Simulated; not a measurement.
**Stack of 1T-TaS2 under 1T-ZnBr2, unshifted in a perpendicular field**

What dipole does a perpendicular field induce in the stack of 1T-TaS2 under 1T-ZnBr2, unshifted? A positive field points along +c.

Program: an electronic-structure code. Level of theory: plane-wave DFT, PBEsol-D3(BJ), built-in PAW, in the first sound run; inputs show where later runs differ. Results are calculated unless marked as measured.

### Step 1. The structure

The cell holds 6 atoms: 2 S, 1 Ta, 2 Br and 1 Zn. Its edges and angles: a = 3.327 Å, b = 3.327 Å, c = 49.815 Å, α = 90.0°, β = 90.0°, γ = 120.0°. Regions: layer 1: 1T-TaS2, 3 atoms (2 S and 1 Ta); layer 2: 1T-ZnBr2, 3 atoms (2 Br and 1 Zn). Vacuum lies along c.

Coordinates:

```cif
data_structure
_symmetry_space_group_name_H-M 'P 1'
_symmetry_Int_Tables_number 1
_cell_length_a 3.3273
_cell_length_b 3.3273
_cell_length_c 49.8146
_cell_angle_alpha 90.000
_cell_angle_beta 90.000
_cell_angle_gamma 120.000
_cell_volume 477.61
loop_
_atom_site_label
_atom_site_type_symbol
_atom_site_fract_x
_atom_site_fract_y
_atom_site_fract_z
_atom_site_occupancy
S1 S 0.66667 0.33333 0.40550 1
Ta2 Ta 0.00000 0.00000 0.44051 1
S3 S 0.33333 0.66667 0.47552 1
Br4 Br 0.66667 0.33333 0.53775 1
Zn5 Zn 0.00000 0.00000 0.56612 1
Br6 Br 0.33333 0.66667 0.59450 1
```

### Step 2. Relaxation

The starting cell is a guess, so the in-plane lattice and the atoms are relaxed first, with the slab cut off from its images along the normal.

Contents of input.yaml:

```yaml
crystal:
  lattice:
    - [3.327297, 0.0, 0.0]
    - [-1.6636485, 2.8815237279, 0.0]
    - [0.0, 0.0, 49.8145930149]
  atoms:
    - { symbol: S, position: [0.6666666667, 0.3333333333, 0.4055036642] }
    - { symbol: Ta, position: [0.0, 0.0, 0.4405130865], spin: 1.0 }
    - { symbol: S, position: [0.3333333333, 0.6666666667, 0.4755225088] }
    - { symbol: Br, position: [0.6666666667, 0.3333333333, 0.5377532691] }
    - { symbol: Zn, position: [0.0, 0.0, 0.5661248025] }
    - { symbol: Br, position: [0.3333333333, 0.6666666667, 0.5944963358] }
  periodic: [true, true, false]
magnetization:
  spin_polarized: true
kpoints:
  mp_grid: { grid: [12, 12, 1] }
hamiltonian:
  xc: pbesol
  dispersion: d3bj
scf:
  occupations: { method: fermi_dirac, width: 0.05 }
  convergence: { dr2_threshold: 1.0e-09 }
relax:
  f_tol: 0.004
  max_steps: 90
  cell: {}
output:
  write_potential: true
  write_density: true
  volumetric_format: npy
```

On the command line:

```sh
$ dft run input.yaml --threads 4 --pin off --max-ram 12288MiB --backend cpu --events-out ev --progress --plain --runs-dir out
```

Planned after this: single point, field 0, start network; atoms held, field 0.1 V/Å; single point, field -0.1 V/Å; atoms held, field 0.2 V/Å; single point, field -0.2 V/Å; atoms held, field 0.35 V/Å; response, atoms held; relaxing in the field, field 0.1 V/Å; relaxing in the field, field -0.1 V/Å; response, atoms relaxed; varying the input: scf.n_extra_bands = 1; A changed input: hamiltonian.xc = "lda". Settings of the main run: cutoff 420 eV, 18×18×1 k-mesh, smearing width 0.05 eV, 2 layers, stack of 1T-TaS2 under 1T-ZnBr2, unshifted, PAW set soft 2.

Before running: what should come out for the equivalent conductor thickness, atoms held?

The induced dipole equals that of a perfect conductor 9.75 Å thick, while the outer atoms lie 8.90 Å apart. The two faces differ: the vacuum level above lies 0.25 eV lower than the one below. Letting the atoms follow the field adds 0.25 Å to the equivalent conductor thickness: the ionic part of the response.

- gap without field: none
- work function, upper face: 4.93 eV
- step between the vacuum levels: -0.247 eV
- equivalent conductor thickness, atoms held: 9.75 Å
- equivalent conductor thickness, atoms relaxed: 10.00 Å

There is no gap over 0.03 eV, with or without the field. The first relaxation ran with spin and lost its moment, and the later runs have none; other magnetic states were not tried. Spin-orbit coupling is left out, which matters for the bands of elements this heavy. With this functional, D3(BJ) tends to leave the relaxed cell short of measured lattice constants, by some per cent.

Measured cost of this study's runs, whether or not they are used above (TaZnS2Br2, 6 atoms, cutoff 420 eV), all on 4 threads of Arm Neoverse V1, shared host:

| run | level | k-mesh | runs | wall time |
| --- | --- | --- | --- | --- |
| cell relaxation | PBEsol-D3(BJ), spin-polarised | 12×12×1 | 1 | 3.6 min |
| SCF, bands and DOS | PBEsol-D3(BJ) | 18×18×1 | 2 | 31 to 32 s each |
| SCF and bands | PBEsol-D3(BJ) | 18×18×1 | 4 | 19 to 20 s each |
| relaxation of atoms | PBEsol-D3(BJ) | 12×12×1 | 2 | 24 to 26 s each |
| SCF and bands (altered settings) | PBEsol-D3(BJ) | 18×18×1 | 1 | 16 s |
| SCF and bands (altered settings) | LDA+D3(BJ) | 18×18×1 | 1 | 19 s |

[Logs are printed without paths, hosts, clocks, repeated set-up lines and the standing remarks that a program may print on its own settings, such as how far it seeks lower states.]

[Hosts, paths, dates, database ids (printed as entryN), source tags and the programs' standing remarks are cut or masked in the printed files.]

[Maps of the electrostatic potential energy from the program leave out the sawtooth potential of an applied field or a dipole correction, so their vacuum need not be flat; planar profiles and work functions include it.]
